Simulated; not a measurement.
## GaH3 (model cell, started as ReO3 type): following an unstable mode

Wanted: the energy along a soft mode of GaH3 (model cell, started as ReO3 type) and the structure at the end.

Main program and level: unnamed code; DFT LDA, scalar-relativistic, plane waves, PAW.

The structure was built from a prototype and need not be the compound's stable phase.

## (1) The starting structure

It takes space group Pm-3m (No. 221, cubic). The conventional cell has a = 3.438 Å, b = 3.438 Å, c = 3.438 Å, α = 90.00°, β = 90.00°, γ = 90.00°. Nearest to Ga lie 6 H at 1.72 Å. Nearest to H lie 2 Ga at 1.72 Å. Farther neighbours are not listed.

## (2) Response at finite wavevector

The cell comes from relaxations at this level that are not shown. Stability and thermal properties need the whole zone. Linear response on a 2×2×2 q mesh gives force constants as far as a supercell of that size would.

Input file input.yaml:

```yaml
crystal:
  lattice:
    - [3.4375096482, 0.0, 0.0]
    - [0.0, 3.4375096482, 0.0]
    - [0.0, 0.0, 3.4375096482]
  atoms:
    - { symbol: Ga, position: [0.0, 0.0, 0.0] }
    - { symbol: H, position: [0.5, 0.0, 0.0] }
    - { symbol: H, position: [0.0, 0.5, 0.0] }
    - { symbol: H, position: [0.0, 0.0, 0.5] }
kpoints:
  mp_grid: { grid: [10, 10, 10] }
hamiltonian:
  xc: lda
scf:
  occupations: { method: methfessel_paxton, width: 0.15 }
output:
  eigenvalues: true
phonons:
  method: dfpt
  qmesh: [2, 2, 2]
  temperatures: { t_max: 1000, t_step: 50 }
  qpath:
    path:
      - [[0.0, 0.0, 0.0], [0.0, 0.5, 0.0], [0.5, 0.5, 0.0], [0.0, 0.0, 0.0], [0.5, 0.5, 0.5], [0.0, 0.5, 0.0]]
      - [[0.5, 0.5, 0.5], [0.5, 0.5, 0.0]]
    npoints: 10
```

Command:

```bash
$ dft run input.yaml --threads 4 --pin off --max-ram 7168MiB --backend cpu --events-out ev --progress --plain --runs-dir out
```

Numbers of over 12 decimals in the logs are rounded to 6 here.

The program printed:

```text
Engine: dft, aarch64-unknown-linux-gnu
Pseudopotentials: kind: paw
Pseudopotential: Ga, paw, valence charge 13, recommended cutoff 420 eV (normal), Ga.paw
Pseudopotential: H, paw, valence charge 1, recommended cutoff 420 eV (normal), H.paw
Functional definition: SPW92
  exchange = slater_x
  correlation = pw_c
Crystal: 4 atoms, lattice volume = 40.619 Å³
Basis set: ecut = 420 eV, 751 PW (Γ), exchange–correlation on 48×48×48 points (8 copies of the dense FFT grid, shifted against one another)
Bands: 12, of which v1, the nominal top of the filled ones, is band 8 counted from 1 (7 counted from 0)
Symmetry: 48 space group operations
k-points: 56 of 1000
Non-local potential: Ga, projectors of the file, l = 0: 2, l = 1: 2, l = 2: 3, l = 3: 1
Non-local potential: H, projectors of the file, l = 0: 2, l = 1: 1
PAW form: soft (Blöchl's): semilocal exchange-correlation on the pseudo side does not see the compensation charge
PAW frozen core: Ga, regenerated for the run's functional, and the local potential with it (the file was generated under x = pbe(κ = 0.804, μ = 0.219515), c = pbe(β = 0.066725))
PAW one-centre angular grid: Ga, 590 points (default); XC on 64 Gauss nodes
PAW one-centre angular grid: H, 110 points (default); XC on 64 Gauss nodes
Initial density: superposition of atomic densities (neutral atoms: chi_scale 0, normalization atom), corrected by the library's trained network
Initial wavefunctions: pseudopotential atomic-orbital guess
Functional: x = slater, c = lda
SCF iter   1: F=—  HF=-3752.891585 eV  |F-HF|=—  |Δ(HF+E_count)|=         —  Δρ=1.66e-2  dr2=6.55e-2  ethr=1.77e-3  ⟨swp⟩=4.9  Hψ=3632  notcnv=0
preconditioner: auto → none  [metal: Δε(μ)=0.081 eV  Ē_g=17.168 eV  σ=0.150 eV  W_gap=0.42  n_scr=6 (ndim 8)  ℏωp=23.3 eV  f_vac=0.140  D(μ)=0.41/eV (n_scr^D=0)  sad-step TF]
SCF iter   2: F=—  HF=-3752.874496 eV  |F-HF|=—  |Δ(HF+E_count)|=   1.71e-2  S|Δr|=    0.00e0  Δρ=8.67e-3  dr2=1.99e-2  ethr=4.09e-4  ⟨swp⟩=1.0  Hψ=1120  notcnv=0
SCF iter   3: F=—  HF=-3752.868895 eV  |F-HF|=—  |Δ(HF+E_count)|=   5.60e-3  S|Δr|=    0.00e0  Δρ=8.76e-4  dr2=2.46e-4  ethr=1.24e-4  ⟨swp⟩=2.0  Hψ=835  notcnv=0
SCF iter   4: F=—  HF=-3752.868797 eV  |F-HF|=—  |Δ(HF+E_count)|=   9.79e-5  S|Δr|=    0.00e0  Δρ=5.41e-4  dr2=6.09e-5  ethr=1.54e-6  ⟨swp⟩=2.0  Hψ=1118  notcnv=0
SCF iter   5: F=—  HF=-3752.868782 eV  |F-HF|=—  |Δ(HF+E_count)|=   1.45e-5  S|Δr|=    0.00e0  Δρ=1.47e-4  dr2=5.24e-6  ethr=3.81e-7  ⟨swp⟩=2.0  Hψ=960  notcnv=0
SCF iter   6: F=—  HF=-3752.868774 eV  |F-HF|=—  |Δ(HF+E_count)|=   7.74e-6  S|Δr|=    0.00e0  Δρ=2.58e-5  dr2=2.40e-7  ethr=3.28e-8  ⟨swp⟩=2.0  Hψ=977  notcnv=0
SCF iter   7: F=—  HF=-3752.868781 eV  |F-HF|=—  |Δ(HF+E_count)|=   6.79e-6  S|Δr|=    0.00e0  Δρ=3.45e-6  dr2=3.01e-9  ethr=1.50e-9  ⟨swp⟩=2.0  Hψ=1117  notcnv=0
SCF iter   8: F=—  HF=-3752.868781 eV  |F-HF|=—  |Δ(HF+E_count)|=   1.11e-9  S|Δr|=    0.00e0  Δρ=2.13e-7  dr2=1.11e-11  ethr=1.88e-11  ⟨swp⟩=2.1  Hψ=1097  notcnv=0
SCF iter   9: F=-3752.868781 eV  HF=-3752.868781 eV  |F-HF|=1.36e-12  |Δ(HF+E_count)|=  4.55e-12  S|Δr|=    0.00e0  Δρ=1.36e-8  dr2=3.90e-14  ethr=1.00e-12  ⟨swp⟩=5.1  Hψ=2566  notcnv=0
SCF 1 converged in 9 iterations: F = -3752.868781 eV  dr2 = 3.90e-14
  greatest PAW one-centre occupation: 0.995 electrons in one spin orbital (limit 2), on the Ga atom at site 0 (counted from 0), in its partial waves of l = 2
Initial density: read from a saved state, or passed on in memory by an earlier SCF of this step, an earlier step, the calling program or the single point that the run made first
iter 1 solved again at ethr=3.09e-7 eV; its pass at ethr=3.10e-3 eV (dr2=4.94e-5 eV) is discarded
SCF iter   1: F=—  HF=-3752.868783 eV  |F-HF|=—  |Δ(HF+E_count)|=         —  Δρ=6.83e-7  dr2=1.44e-10  ethr=3.09e-7  ⟨swp⟩=2.6  Hψ=5275  notcnv=0
eigensolver tolerance schedule: the retry pair's looser diagonalisation over-reported the residual by 341948.60 of it (diagonalisation noise at an unbounded share of the residual, at the tolerance the schedule requests for it); recorded, not acted on — ethr = c·dr2/N_el stays at c = 1.0e-1
preconditioner: auto → none  [metal: Δε(μ)=0.079 eV  Ē_g=17.121 eV  σ=0.150 eV  W_gap=0.40  n_scr=6 (ndim 8)  ℏωp=23.3 eV  f_vac=0.119  D(μ)=0.61/eV (n_scr^D=0)]
SCF iter   2: F=—  HF=-3752.868781 eV  |F-HF|=—  |Δ(HF+E_count)|=   1.47e-6  S|Δr|=    0.00e0  Δρ=6.56e-7  dr2=1.42e-10  ethr=1.00e-12  ⟨swp⟩=3.6  Hψ=1548  notcnv=0
SCF iter   3: F=—  HF=-3752.868781 eV  |F-HF|=—  |Δ(HF+E_count)|=  7.64e-11  S|Δr|=    0.00e0  Δρ=3.10e-7  dr2=3.25e-11  ethr=1.00e-12  ⟨swp⟩=2.1  Hψ=966  notcnv=0
SCF iter   4: F=—  HF=-3752.868781 eV  |F-HF|=—  |Δ(HF+E_count)|=  7.28e-12  S|Δr|=    0.00e0  Δρ=1.97e-7  dr2=1.25e-11  ethr=1.00e-12  ⟨swp⟩=1.0  Hψ=672  notcnv=0
SCF iter   5: F=-3752.868781 eV  HF=-3752.868781 eV  |F-HF|=4.55e-12  |Δ(HF+E_count)|=  4.55e-12  S|Δr|=    0.00e0  Δρ=1.01e-7  dr2=3.17e-12  ethr=1.00e-12  ⟨swp⟩=2.0  Hψ=1343  notcnv=0
SCF 2 converged in 5 iterations: F = -3752.868781 eV  dr2 = 3.17e-12
phonons: the bands overlap, so this run is a metal and interpolates without the dipole-dipole term. If the crystal is really an insulator or semiconductor, its LO-TO splitting is missing
NSCF: frozen V_eff on 56 k-points
NSCF: frozen V_eff on 216 k-points
DFPT response loops at q = (0, 0, 0) (fractional): preconditioner auto → Kerker (q_TF=auto, 2.336 Å⁻¹) (partly filled bands, converged f_vac=0.119); β = 1.00, the filter's whole step (`scf.mixing.beta` (0.50) is not read by the response loops under this deck's `scf.mixing.preconditioner`; to damp them name `kerker` or `kerker_dos`, under which they read `scf.mixing.beta`, and type it under 1.00, their step now; both keys bind the ground state too); Broyden in place of MSR1
NSCF: frozen V_eff on 432 k-points
DFPT response loops at q = (0, 0, -0.5) (fractional): mixed as the last ones told, above
NSCF: frozen V_eff on 432 k-points
DFPT response loops at q = (0, -0.5, -0.5) (fractional): mixed as the last ones told, above
NSCF: frozen V_eff on 432 k-points
DFPT response loops at q = (-0.5, -0.5, -0.5) (fractional): mixed as the last ones told, above
SCF converged after 9 iterations
Stability not checked: this state was not tested for a lower state beside it, because cold or Methfessel-Paxton smearing, or corrected tetrahedra, fill the levels in a way that the test cannot read (fill_not_monotonic; see scf.lower_state_search)
Free energy (F): -3752.868781 eV
Harris-Foulkes:  -3752.868781 eV  (|F-HF|=1.36e-12)
Internal energy: -3752.869206 eV  (E = F + TS)
E sigma→0 (E₀):  -3752.868887 eV
Entropy (-TS):   0.000425 eV (0.106 meV/atom)
Fermi energy:    2.677622 eV
--- Per-component energies (eV) ---
  E_band       = -130.667089
  E_kinetic    = 155.542334
  E_local      = -2365.166145  (includes V_loc(G=0)·N_el)
  E_nonlocal   = 431.042380
  E_hartree    = 1078.046407
  E_xc         = -94.610916
  E_vxc        = -92.313161  (∫ρ·V_xc dr)
  E_paw        = -1914.312936  (= ΣΔE_a)
  E_vpaw       = -415.861394  (= ΣTr[D̂ρ^β])
  E_aug_tail   = -0.003922  (compensation charges beyond the density's cutoff)
  E_ewald      = -1045.134887
  E_core_change = 1.728480  (= ΣΔE_core)
  E_smearing   = 0.000425  (= −TS)
  E_closure    = -0.000000  (closes the sum)
  Σ components = -3752.868781   (vs F -3752.868781, Δ=0.00e0)
--- Band table (eV; the first three rows and the last of 56) ---
  k-point 0: bands = [... 4 lower, -11.7468, -7.6830, 3.0475, 3.0475, 6.7330, 6.7330, 6.7330, 10.4778]
  k-point 1: bands = [... 4 lower, -11.7466, -7.5783, 2.2120, 3.0815, 6.8274, 6.8274, 7.2538, 11.0709]
  k-point 2: bands = [... 4 lower, -11.7461, -7.2675, 0.6359, 3.1742, 7.0944, 7.0944, 8.0274, 12.6381]
  k-point 55: bands = [... 4 lower, -11.8042, -1.4046, -1.4046, -1.4046, -0.0864, 8.4196, 8.4196, 8.4196]
--- Phonons (Γ-DFPT): 3 representative perturbations + reference (Σ response iterations 11) ---
  ASR residual: 2.723e-6 → 0.000e0 eV/Å²; symmetrization residual: 1.768e-6 eV/Å²
  ASR residual per site (eV/Å²): 2.72e-6 1.02e-6 1.02e-6 1.02e-6
  Γ frequencies (cm⁻¹): 0.00 0.00 0.00 345.44 345.44 345.44 473.17 473.17 473.17 1674.14 1674.14 1674.14
--- Phonons (arbitrary-q DFPT): 4 irreducible q on the 2×2×2 mesh ---
  q = [0.0000, 0.0000, 0.0000] (star 1, of the zone-centre solve; hermiticity 3.64e-7, symmetrization 8.51e-13): -0.00 -0.00 0.00 345.44 345.44 345.44 473.17 473.17 473.17 1674.14 1674.14 1674.14
  q = [0.0000, 0.0000, -0.5000] (star 3, 7 solved perturbations in 1332 linear systems a pass and spin channel, the states on 216 of 1000 k-point pairs; hermiticity 1.75e-7, symmetrization 6.77e-11): 61.65 61.65 222.18 414.04 414.04 503.09 601.55 601.55 645.87 1511.32 1656.59 1656.59
  q = [0.0000, -0.5000, -0.5000] (star 3, 7 solved perturbations in 1332 linear systems a pass and spin channel, the states on 216 of 1000 k-point pairs; hermiticity 1.88e-7, symmetrization 4.65e-10): -121.25 74.26 228.87 228.87 580.01 580.01 606.59 606.59 797.84 1038.25 1638.35 1741.67
  q = [-0.5000, -0.5000, -0.5000] (star 1, 3 solved perturbations in 468 linear systems a pass and spin channel, the states on 216 of 1000 k-point pairs; hermiticity 1.73e-9, symmetrization 8.65e-10): -69.40 -69.40 -69.40 246.36 246.36 246.36 762.39 762.39 762.39 1277.46 1277.46 1835.87
  sum rule: each row above includes the acoustic sum rule's correction from the zone centre's row sums; it moved no ω² by more than (0.53 cm⁻¹)²
  mesh force constants: q→R imaginary residual 3.21e-43; ASR residual 2.723e-6 → 0.000e0 eV/Å²; symmetrization residual 1.421e-14 eV/Å²
  interpolated dispersion: 62 rows × 12 modes
  density of states and harmonic sums: on the 18×18×18 q-mesh, interpolated from the force constants of a 2×2×2 supercell (no non-analytic term)
  largest difference from the sums on the solved wave vectors: F 1.22e-1 eV, S 2.14e-4 and C_V 9.20e-5 eV/K
  zero-point energy: 0.508221 eV/cell   skipped modes (ω ≤ 0): 28, of them read as no rigid motion or as one in doubt: 25 (5.658e-2 modes/cell left out, lowest -121.25 cm⁻¹)   left out of the sums: 4.76e-3 of the cell's modes: C_V's classical limit lies that fraction below 3 k_B per atom; for a crystal, a wire or a layer, F and S can be off by more, and a phonons.interpolated_qmesh denser along its periods is the remedy for the sampling
```

Run time: 29 s. Hardware: 4 threads of Arm Neoverse V2, shared host; peak memory 0.55 GiB; 1.8 min of CPU time.

In the SCF lines HF is the Harris–Foulkes energy and dr2 the Hartree energy of the density residual, in eV; the loop may stop once dr2 is under the threshold and the program's other checks hold. Hψ counts applications of the Hamiltonian.

This step gave:

```
volume per atom                                         : 10.15 Å³
gap on the k-mesh                                       : 0 eV
sum-rule residual before enforcement                    : 2.72e-6 eV/Å²
lowest frequency on the path                            : -121.2 cm⁻¹
point group                                             : m-3m
highest frequency on the path or at a solved wavevector : 1836 cm⁻¹
highest optical mode at the zone centre (no LO-TO term) : 1674 cm⁻¹
lowest optical zone-centre mode                         : 345.4 cm⁻¹
lowest mode on the q mesh (acoustic modes at Γ apart)   : -121.2 cm⁻¹
```

Frequencies (cm⁻¹) solved at each irreducible wavevector; negative means imaginary. Frequencies by wavevector, by row:

| q in reciprocal lattice units | star | mode 1 | mode 2 | mode 3 | mode 4 | mode 10 | mode 11 | mode 12 |
| --- | --- | --- | --- | --- | --- | --- | --- | --- |
| 0 0 0 | 1 | 0 | 0 | 0 | 345.4 | 1674 | 1674 | 1674 |
| 0 0 -0.5 | 3 | 61.6 | 61.6 | 222.2 | 414 | 1511 | 1657 | 1657 |
| 0 -0.5 -0.5 | 3 | -121.2 | 74.3 | 228.9 | 228.9 | 1038 | 1638 | 1742 |
| -0.5 -0.5 -0.5 | 1 | -69.4 | -69.4 | -69.4 | 246.4 | 1278 | 1278 | 1836 |

Interpolated from a 2×2×2 q mesh, rough between the solved points. The phonon branches at the labelled points (cm⁻¹):

| point | branch 1 | branch 2 | branch 3 | branch 4 | branch 9 | branch 10 | branch 11 | branch 12 |
| --- | --- | --- | --- | --- | --- | --- | --- | --- |
| Γ | 0 | 0 | 0 | 345 | 473 | 1674 | 1674 | 1674 |
| halfway | 49 | 49 | 153 | 397 | 528 | 1598 | 1666 | 1666 |
| X | 62 | 62 | 222 | 414 | 646 | 1511 | 1657 | 1657 |
| halfway | 70 | 159 | 221 | 307 | 753 | 1265 | 1648 | 1727 |
| M | -121 | 74 | 229 | 229 | 798 | 1038 | 1638 | 1742 |
| halfway | 62 | 137 | 167 | 356 | 676 | 1419 | 1657 | 1720 |
| Γ | 0 | 0 | 0 | 345 | 473 | 1674 | 1674 | 1674 |
| halfway | 150 | 150 | 176 | 361 | 676 | 1441 | 1441 | 1795 |
| R | -69 | -69 | -69 | 246 | 762 | 1278 | 1278 | 1836 |
| halfway | 163 | 174 | 222 | 289 | 751 | 1270 | 1463 | 1805 |
| X | 62 | 62 | 222 | 414 | 646 | 1511 | 1657 | 1657 |
| jump to R | -69 | -69 | -69 | 246 | 762 | 1278 | 1278 | 1836 |
| halfway | -99 | 179 | 230 | 230 | 780 | 1164 | 1434 | 1818 |
| M | -121 | 74 | 229 | 229 | 798 | 1038 | 1638 | 1742 |

Symmetry leaves 4 wavevectors to solve. The lowest mode among them, the acoustic zeros apart, lies at q = (0, -0.5, -0.5) and is imaginary, 121.2i cm⁻¹, so the energy falls along it.

## (3) The mode frozen in, largest atomic shift 0 Å

The mode followed lies at q = (-0.5, -0.5, -0.5) with frequency 69.4i cm⁻¹ and is 3-fold degenerate, one of the unstable modes though not the softest. At small amplitude the distorted cell has space group no. 74 by a symmetry search on the positions. The undistorted cell that holds it gives the zero of energy on the same k mesh.

System of this step: GaH3 (model cell, started as ReO3 type). Symmetry: Pm-3m, No. 221, cubic system. The conventional cell has a = 3.438 Å, b = 3.438 Å, c = 3.438 Å, α = 90.00°, β = 90.00°, γ = 90.00°. Nearest to Ga lie 6 H at 1.72 Å. H has 2 Ga at 1.72 Å nearest. Farther neighbours are not listed.

Input file input.yaml:

```yaml
crystal:
  lattice:
    - [3.4375096482, 3.4375096482, 0.0]
    - [3.4375096482, 0.0, 3.4375096482]
    - [3.4375096482, 0.0, -3.4375096482]
  atoms:
    - { symbol: Ga, position: [0.0, 0.0, 0.0] }
    - { symbol: Ga, position: [0.0, 0.5, 0.5] }
    - { symbol: H, position: [0.0, 0.75, 0.75] }
    - { symbol: H, position: [0.0, 0.25, 0.25] }
    - { symbol: H, position: [0.5, 0.75, 0.75] }
    - { symbol: H, position: [0.5, 0.25, 0.25] }
    - { symbol: H, position: [0.0, 0.75, 0.25] }
    - { symbol: H, position: [0.0, 0.25, 0.75] }
kpoints:
  mp_grid: { grid: [10, 10, 10] }
hamiltonian:
  xc: lda
scf:
  occupations: { method: methfessel_paxton, width: 0.15 }
output:
  forces: true
  stress: true
  eigenvalues: true
```

The program printed:

```text
[...]
Crystal: 8 atoms, lattice volume = 81.238 Å³
Basis set: ecut = 420 eV, 1591 PW (Γ)
Bands: 24, of which v1, the nominal top of the filled ones, is band 16 counted from 1 (15 counted from 0)
Symmetry: 96 space group operations
[...]
k-points: 47 of 1000
[...]
k-point 0: bands = [... 12 lower, -1.4038, -1.4038, -0.0921, 3.0497, 3.0497, 6.7302, 6.7302, 6.7302, ... 4 higher]
  k-point 1: bands = [... 12 lower, -1.3499, -1.3499, 0.5586, 2.7220, 2.7220, 6.4441, 7.1834, 7.1834, ... 4 higher]
  k-point 2: bands = [... 12 lower, -1.1887, -1.1887, 1.5520, 2.0247, 2.0247, 5.8316, 8.2049, 8.2516, ... 4 higher]
  k-point 46: bands = [... 12 lower, -2.5411, -2.3134, 0.0486, 1.5510, 7.5856, 7.9197, 8.1228, 8.3627, ... 4 higher]
[key lines of the parts left out:]
SCF converged after 7 iterations
Free energy (F): -7505.760883 eV
Fermi energy:    2.785667 eV
P = ⅓ Tr σ = -0.1224 GPa (-1.224 kbar)
```

It took 1.4 s on 4 threads; peak memory 0.38 GiB.

This step gave:

| Quantity | Value |
| --- | --- |
| pressure | -0.1224 GPa |
| energy from the undistorted cell | 0 meV/atom |

The run ends at a pressure of -0.12 GPa.

## (4) The mode frozen in, largest atomic shift 0.14 Å

The atoms are moved along the unstable eigenvector, the largest shift by 0.14 Å, with the cell fixed.

input.yaml, the sections that differ from step 3:

```yaml
crystal:
  lattice:
    - [3.4375096482, 3.4375096482, 0.0]
    - [3.4375096482, 0.0, 3.4375096482]
    - [3.4375096482, 0.0, -3.4375096482]
  atoms:
    - { symbol: Ga, position: [0.0, 0.0, 0.0] }
    - { symbol: Ga, position: [0.0, 0.5, 0.5] }
    - { symbol: H, position: [0.0, 0.7356007751, 0.7643992249] }
    - { symbol: H, position: [0.0, 0.2643992249, 0.2356007751] }
    - { symbol: H, position: [0.5, 0.7356007751, 0.7643992249] }
    - { symbol: H, position: [0.5, 0.2643992249, 0.2356007751] }
    - { symbol: H, position: [-0.0287984499, 0.7787984499, 0.2787984499] }
    - { symbol: H, position: [0.0287984499, 0.2212015501, 0.7212015501] }
# kpoints, hamiltonian, scf, output: as in step 3
```

The program printed:

```text
[...]
Crystal: 8 atoms, lattice volume = 81.238 Å³
Basis set: ecut = 420 eV, 1591 PW (Γ)
Bands: 24, of which v1, the nominal top of the filled ones, is band 16 counted from 1 (15 counted from 0)
Symmetry: 8 space group operations
[...]
k-points: 171 of 1000
[...]
k-point 0: bands = [... 12 lower, -1.3762, -1.3571, -0.0817, 3.0029, 3.0211, 6.7057, 6.7149, 6.7415, ... 4 higher]
  k-point 1: bands = [... 12 lower, -1.3232, -1.3160, 0.5683, 2.6864, 2.7023, 6.4229, 7.1328, 7.1732, ... 4 higher]
  k-point 2: bands = [... 12 lower, -1.1640, -1.1582, 1.5541, 2.0088, 2.0177, 5.8113, 7.9832, 8.1633, ... 4 higher]
  k-point 170: bands = [... 12 lower, -2.5340, -2.3010, 0.0632, 1.5485, 7.4240, 7.9855, 8.0775, 8.3528, ... 4 higher]
[key lines of the parts left out:]
SCF converged after 7 iterations
Free energy (F): -7505.761436 eV
Fermi energy:    2.757704 eV
P = ⅓ Tr σ = -0.4682 GPa (-4.682 kbar)
```

Run time: 4.2 s. Hardware: 4 threads; peak memory 0.53 GiB; 16 s of CPU time.

Numbers from this step:

| Property | Result |
| --- | --- |
| pressure | -0.4682 GPa |
| energy from the undistorted cell | -0.073 meV/atom |

The energy, extrapolated to zero smearing, is -0.07 meV/atom against the undistorted cell.

The run ends at a pressure of -0.47 GPa, with forces up to 0.0018 eV/Å.

## (5) Energy along the mode, all amplitudes (two of the runs are shown above)

An imaginary frequency means negative curvature, so the energy should fall and then rise again as anharmonic terms take over.

This step gave:

- depth at the lowest point sampled: 0.073 meV/atom
- largest atomic shift at that point: 0.14 Å

Table of energy from the parent by largest atomic shift:

| largest atomic shift (Å) | energy from the parent (meV/atom) |
| --- | --- |
| 0.000 | 0 |
| 0.040 | -0.012 |
| 0.080 | -0.043 |
| 0.140 | -0.073 |
| 0.220 | 0.134 |
| 0.320 | 1.44 |
| 0.450 | 6.25 |

Displacement at unit largest shift by atom:

| atom | x (Å) | y (Å) | z (Å) | size |
| --- | --- | --- | --- | --- |
| Ga1 | 0.000 | 0.000 | 0.000 | 0.000 |
| Ga2 | 0.000 | 0.000 | 0.000 | 0.000 |
| H3 | 0.000 | 0.000 | -0.707 | 0.707 |
| H4 | 0.000 | 0.000 | 0.707 | 0.707 |
| H5 | 0.000 | 0.000 | -0.707 | 0.707 |
| H6 | 0.000 | 0.000 | 0.707 | 0.707 |
| H7 | 0.707 | -0.707 | 0.000 | 1.000 |
| H8 | -0.707 | 0.707 | 0.000 | 1.000 |

The lowest of the steps tried is at 0.14 Å, 0.073 meV/atom below the parent; the bottom of the well need not coincide with a step.

(Continued in part 2 of 3.)

[Logs are printed without paths, hosts, clocks, repeated set-up lines and the standing remarks that a program may print on its own settings, such as how far it seeks lower states.]

[Hosts, paths, dates, database ids (printed as entryN), source tags and the programs' standing remarks are cut or masked in the printed files.]
